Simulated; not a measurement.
# Changing one interface of Pb/SnS2/Pb, part 7 of 7

The clean Pb/SnS2/Pb junction against two with a changed interface. Both electrodes are Pb fcc(111); the barrier is SnS2 1T layers (two layers in the relaxed core). In the first transport cell, after relaxation, the nearest pair of electrode and barrier is Pb–S at 3.54 Å, at a slant, too long for a bond, at the lower face and Pb–S at 3.54 Å, at a slant, too long for a bond, at the upper one. A gap without bonds adds to the barrier. Added layers are forced onto the same net, whatever their own spacing. All share a net of side 3.68 Å, which strains the lower electrode by +3.5 % and the barrier by +0.0 %, against typed lattice constants near PBE's. The first steps treat the bulk electrodes alone.

PBE+D3(BJ) DFT, plane waves, PAW files (the session's first sound run).

So far, transmission at the Fermi level (a spin, zone mean): step 4 (the open system: T(E), inserted clean, atomic planes in the barrier 6) 0.143; step 7 (transmission over a wide range of energy, inserted 1 monolayer of Cu at the …) 0.115; step 8 (conductance, inserted 1 monolayer of Cu at the left face, gap between the …) 0.104; step 10 (transmission over a wide range of energy, inserted 1 monolayer of Zn at the …) 0.143; step 11 (conductance, inserted 1 monolayer of Zn at the left face, gap between the …) 0.105.

## 13. A check of the settings

This step: PBE DFT, plane waves, PAW files; ballistic transmission by layer matching between semi-infinite leads; changed: scf.occupations = {"method": "fixed"}.

System of this step: Pb/SnS2/Pb. The cell holds 22 atoms: 16 Pb, 4 S and 2 Sn. Cell: a = 3.680 Å, b = 3.680 Å, c = 67.283 Å, α = 90.0°, β = 90.0°, γ = 120.0°. Regions: left electrode, 8 atoms (8 Pb); barrier, 6 atoms (4 S and 2 Sn); right electrode, 8 atoms (8 Pb). Vacuum lies along c.

This run repeats an earlier one, its twin (the spectrum run, 6 atomic planes between the electrodes, clean), with two settings changed (scf.occupations.method, scf.occupations.width; files written aside). The setting was drawn as a possible misstep, on purpose. Where the input is shown as a difference, that is against the step before, not the twin.

Contents of input.yaml:

```yaml
crystal:
  lattice:
    - [3.68, 0.0, 0.0]
    - [-1.84, 3.1869734859, 0.0]
    - [0.0, 0.0, 67.2825944271]
  atoms:
    - { symbol: Pb, position: [0.66666667, 0.33333333, 0.1040387943] }
    - { symbol: Pb, position: [0.0, 0.0, 0.1448475145] }
    - { symbol: Pb, position: [0.33333333, 0.66666667, 0.1856562348] }
    - { symbol: Pb, position: [0.66666667, 0.33333333, 0.2264649551] }
    - { symbol: Pb, position: [0.0, 0.0, 0.2672736753] }
    - { symbol: Pb, position: [0.33333333, 0.66666667, 0.3080823956] }
    - { symbol: Pb, position: [0.66666667, 0.33333333, 0.3488911159] }
    - { symbol: Pb, position: [0.0, 0.0, 0.3915658183] }
    - { symbol: S, position: [0.33333333, 0.66666667, 0.4336884512] }
    - { symbol: Sn, position: [0.0, 0.0, 0.4566338445] }
    - { symbol: S, position: [0.66666667, 0.33333333, 0.478446707] }
    - { symbol: S, position: [0.33333333, 0.66666667, 0.5215532927] }
    - { symbol: Sn, position: [0.0, 0.0, 0.5433661544] }
    - { symbol: S, position: [0.66666667, 0.33333333, 0.5663115486] }
    - { symbol: Pb, position: [0.0, 0.0, 0.6084341818] }
    - { symbol: Pb, position: [0.33333333, 0.66666667, 0.6511088841] }
    - { symbol: Pb, position: [0.66666667, 0.33333333, 0.6919176044] }
    - { symbol: Pb, position: [0.0, 0.0, 0.7327263247] }
    - { symbol: Pb, position: [0.33333333, 0.66666667, 0.7735350449] }
    - { symbol: Pb, position: [0.66666667, 0.33333333, 0.8143437652] }
    - { symbol: Pb, position: [0.0, 0.0, 0.8551524855] }
    - { symbol: Pb, position: [0.33333333, 0.66666667, 0.8959612057] }
kpoints:
  mp_grid: { grid: [8, 8, 1] }
scf:
  occupations: { method: fixed }
  max_iter: 150
hamiltonian:
  xc: pbe
output:
  transmission:
    kmesh: [12, 12]
    e_range: [-4, 2]
    de: 0.1
    leads: [[3, 4], [18, 19]]
  dos: { projected: true, e_range: [-6, 5], de: 0.05 }
  write_potential: true
  write_density: true
  volumetric_format: npy
```

Launch:

```bash
dft run input.yaml --threads 4 --pin off --max-ram 12288MiB --backend cpu --events-out ev --progress --plain --runs-dir out
```

Numbers of over 12 decimals in the logs are rounded to 6 here.

The log of the run:

```text
Engine: dft, aarch64-unknown-linux-gnu
Pseudopotentials: kind: paw
Pseudopotential: Pb, paw, valence charge 14, recommended cutoff 420 eV (normal), Pb.paw
Pseudopotential: S, paw, valence charge 6, recommended cutoff 420 eV (normal), S.paw
Pseudopotential: Sn, paw, valence charge 14, recommended cutoff 420 eV (normal), Sn.paw
Functional definition: PBE
  parameter kappa = 0.804
  parameter beta = 0.066725
  exchange = pbe_x(kappa = kappa, mu = beta*pi^2/3)
  correlation = pbe_c(beta = beta)
Crystal: 22 atoms, lattice volume = 789.094 Å³
Basis set: ecut = 420 eV, 15417 PW (Γ)
Bands: 166, of which v1, the nominal top of the filled ones, is band 138 counted from 1 (137 counted from 0)
Symmetry: 12 space group operations
Space group: P-3m1 (ITA 164), of the structure as read, at distance tolerance 9.2e-5 Å
k-points: 10 of 64
Non-local potential: Pb, projectors of the file, l = 0: 2, l = 1: 2, l = 2: 2, l = 3: 2
Non-local potential: S, projectors of the file, l = 0: 2, l = 1: 2, l = 2: 2
Non-local potential: Sn, projectors of the file, l = 0: 2, l = 1: 2, l = 2: 2, l = 3: 2
PAW form: soft (Blöchl's): semilocal exchange-correlation on the pseudo side does not see the compensation charge
PAW one-centre angular grid: Pb, 590 points (default); XC on 64 Gauss nodes
PAW one-centre angular grid: S, 110 points (default); XC on 64 Gauss nodes
PAW one-centre angular grid: Sn, 590 points (default); XC on 64 Gauss nodes
Initial density: superposition of atomic densities (neutral atoms: chi_scale 0, normalization atom), corrected by the library's trained network
Initial wavefunctions: pseudopotential atomic-orbital guess
Functional: x = pbe(κ = 0.804, μ = 0.219515), c = pbe(β = 0.066725)
SCF iter   1: F=—  HF=-206153.366778 eV  |F-HF|=—  |Δ(HF+E_count)|=         —  Δρ=5.27e-3  dr2=2.81e1  ethr=1.77e-3  ⟨swp⟩=4.6  Hψ=6082  notcnv=0  defer=246
preconditioner: auto → Resta (q_TF=auto, 2.290 Å⁻¹)  ε∞=3.1  [insulator: Δε(μ)=0.029 eV  Ē_g=14.503 eV  n_scr=198 (ndim 8)  ℏωp=21.2 eV  f_vac=0.158  ε∞_Penn≈3.1  vacuum switching on, ρ_ref=1.5e-2 e/Å³]
SCF iter   2: F=—  HF=-206355.016958 eV  |F-HF|=—  |Δ(HF+E_count)|=    2.02e2  Δρ=1.24e-1  dr2=5.80e4  ethr=1.77e-3  ⟨swp⟩=5.7  Hψ=3758  notcnv=0  defer=250  recentre
SCF iter   3: F=—  HF=-206153.772485 eV  |F-HF|=—  |Δ(HF+E_count)|=    2.01e2  Δρ=6.75e-3  dr2=1.16e2  ethr=1.77e-3  ⟨swp⟩=3.6  Hψ=3603  notcnv=0  defer=248
SCF iter   4: F=—  HF=-206153.146846 eV  |F-HF|=—  |Δ(HF+E_count)|=   6.26e-1  Δρ=2.60e-3  dr2=4.77e-1  ethr=1.77e-3  ⟨swp⟩=1.7  Hψ=1925  notcnv=0  defer=248
SCF iter   5: F=—  HF=-206153.122688 eV  |F-HF|=—  |Δ(HF+E_count)|=   2.42e-2  Δρ=2.14e-3  dr2=2.44e-1  ethr=1.73e-4  ⟨swp⟩=1.8  Hψ=1680  notcnv=0  defer=258
[...]
SCF iter  18: F=—  HF=-206153.106707 eV  |F-HF|=—  |Δ(HF+E_count)|=   2.46e-7  Δρ=4.00e-6  dr2=1.07e-6  ethr=9.00e-10  ⟨swp⟩=2.1  Hψ=1741  notcnv=0  defer=225
SCF iter  19: F=—  HF=-206153.106707 eV  |F-HF|=—  |Δ(HF+E_count)|=   5.93e-8  Δρ=1.85e-6  dr2=1.60e-7  ethr=3.87e-10  ⟨swp⟩=2.2  Hψ=1588  notcnv=0  defer=225
SCF iter  20: F=—  HF=-206153.106707 eV  |F-HF|=—  |Δ(HF+E_count)|=   2.99e-8  Δρ=1.16e-6  dr2=1.15e-7  ethr=3.62e-11  ⟨swp⟩=12.9  Hψ=8075  notcnv=0
SCF iter  21: F=—  HF=-206153.106707 eV  |F-HF|=—  |Δ(HF+E_count)|=   1.09e-8  Δρ=8.68e-7  dr2=1.76e-6  ethr=3.62e-11  ⟨swp⟩=2.0  Hψ=1973  notcnv=0  recentre
SCF iter  22: F=—  HF=-206153.106707 eV  |F-HF|=—  |Δ(HF+E_count)|=   6.26e-9  Δρ=7.41e-7  dr2=5.45e-7  ethr=4.17e-11  ⟨swp⟩=2.0  Hψ=1496  notcnv=0
SCF iter  23: F=-206153.106707 eV  HF=-206153.106707 eV  |F-HF|=8.91e-9  |Δ(HF+E_count)|=  3.78e-10  Δρ=3.55e-7  dr2=1.22e-8  ethr=3.62e-11  ⟨swp⟩=1.0  Hψ=3153  notcnv=0
SCF 1 converged in 23 iterations: F = -206153.106707 eV  dr2 = 1.22e-8
[...]
WARN: output.transmission: not made: transmission: the occupations are fixed, or their smearing has no width, and the bands show no gap above the filled ones: solve more bands, or use a smearing of finite width. The run goes on to what it still can, and will not end as completed
WARN: The output density's exchange-correlation potential varies sharply where the density is thin. Do not read a vacuum level from v_tot or v_xc, or from such a field of the output density. On a cell that repeats whose density bears no net charge and no dipole along the vacuum's axis use v_es (v_loc + v_h of the components); under efield.dipole_correction with no amplitude use v_es + v_field, which holds any externa [...]
SCF converged after 23 iterations
Free energy (F): -206153.106707 eV
Harris-Foulkes:  -206153.106707 eV  (|F-HF|=8.91e-9)
Internal energy: -206153.106707 eV  (E = F + TS)
E sigma→0 (E₀):  -206153.106707 eV
Fermi energy:    10.611725 eV
--- Per-component energies (eV) ---
  E_band       = -1680.382579
  E_kinetic    = 5419.674473
  E_local      = -180319.409069  (includes V_loc(G=0)·N_el)
  E_nonlocal   = 5644.904363
  E_hartree    = 88156.744711
  E_xc         = -4680.989349
  E_vxc        = -2654.636660  (∫ρ·V_xc dr)
  E_paw        = -177162.192087  (= ΣΔE_a)
  E_vpaw       = -6084.366019  (= ΣTr[D̂ρ^β])
  E_aug_tail   = 0.000756  (compensation charges beyond the density's cutoff)
  E_ewald      = 56788.159493
  E_smearing   = -0.000000  (= −TS)
  E_closure    = -0.000000  (closes the sum)
  Σ components = -206153.106707   (vs F -206153.106707, Δ=0.00e0)
--- Band table (eV; the first three rows and the last of 10) ---
  k-point 0: bands = [... 134 lower, 9.7235, 9.7489, 10.5667, 10.6117, 11.2630, 11.2630, 11.2780, 11.3988, ... 24 higher]
  k-point 1: bands = [... 134 lower, 9.5141, 9.5145, 9.7834, 9.7929, 9.8099, 9.8127, 10.2392, 10.2429, ... 24 higher]
  k-point 2: bands = [... 134 lower, 7.4890, 7.5028, 7.8927, 7.9249, 8.0738, 8.1308, 8.3126, 8.5039, ... 24 higher]
  k-point 9: bands = [... 134 lower, 5.4370, 5.4385, 5.6653, 5.7032, 6.1462, 6.1497, 6.2710, 6.2741, ... 24 higher]
Error: transmission: the occupations are fixed, or their smearing has no width, and the bands show no gap above the filled ones: solve more bands, or use a smearing of finite width
```

The job ended after 50 s (4 threads of Arm Neoverse V2, shared host; peak memory 3.6 GiB).

The run ended with an error after its SCF cycle had converged; no result of it is taken.

The program's message: “Error: transmission: the occupations are fixed, or their smearing has no width, and the bands show no gap above the filled ones: solve more bands, or use a smearing of finite width”

The fault put into the input: fixed occupations whatever the gap (scf.occupations = {"method": "fixed"}).

## 14. Summary of results

| Item | Value |
| --- | --- |
| conductance, clean | 6.7e13 S/m² |
| conductance, 1 monolayer of Cu at the left face | 6.8e13 S/m² |
| conductance, 1 monolayer of Zn at the left face | 6.9e13 S/m² |

With 1 monolayer of Cu at the left face the conductance is 1.0 times that of the clean junction, a change inside the error estimates. With 1 monolayer of Zn at the left face the conductance is 1.0 times that of the clean junction, a change inside the error estimates. The program's largest error estimate on these conductances is 50 %, from the leads' potential steps, in the run that gave 6.9e13 S/m². In 3 of these 3 runs a lead's potential steps by more than 25 meV, which the program flags as too much. No spin-orbit coupling, phonons, disorder or image charges enter; the interfaces are ordered, one cell wide and lattice-matched by strain. Semilocal gaps are too small, which can bring a band edge of the barrier nearer to the Fermi level than it is.

[Logs are printed without paths, hosts, clocks, repeated set-up lines and the standing remarks that a program may print on its own settings, such as how far it seeks lower states.]

[Hosts, paths, dates, database ids (printed as entryN), source tags and the programs' standing remarks are cut or masked in the printed files.]
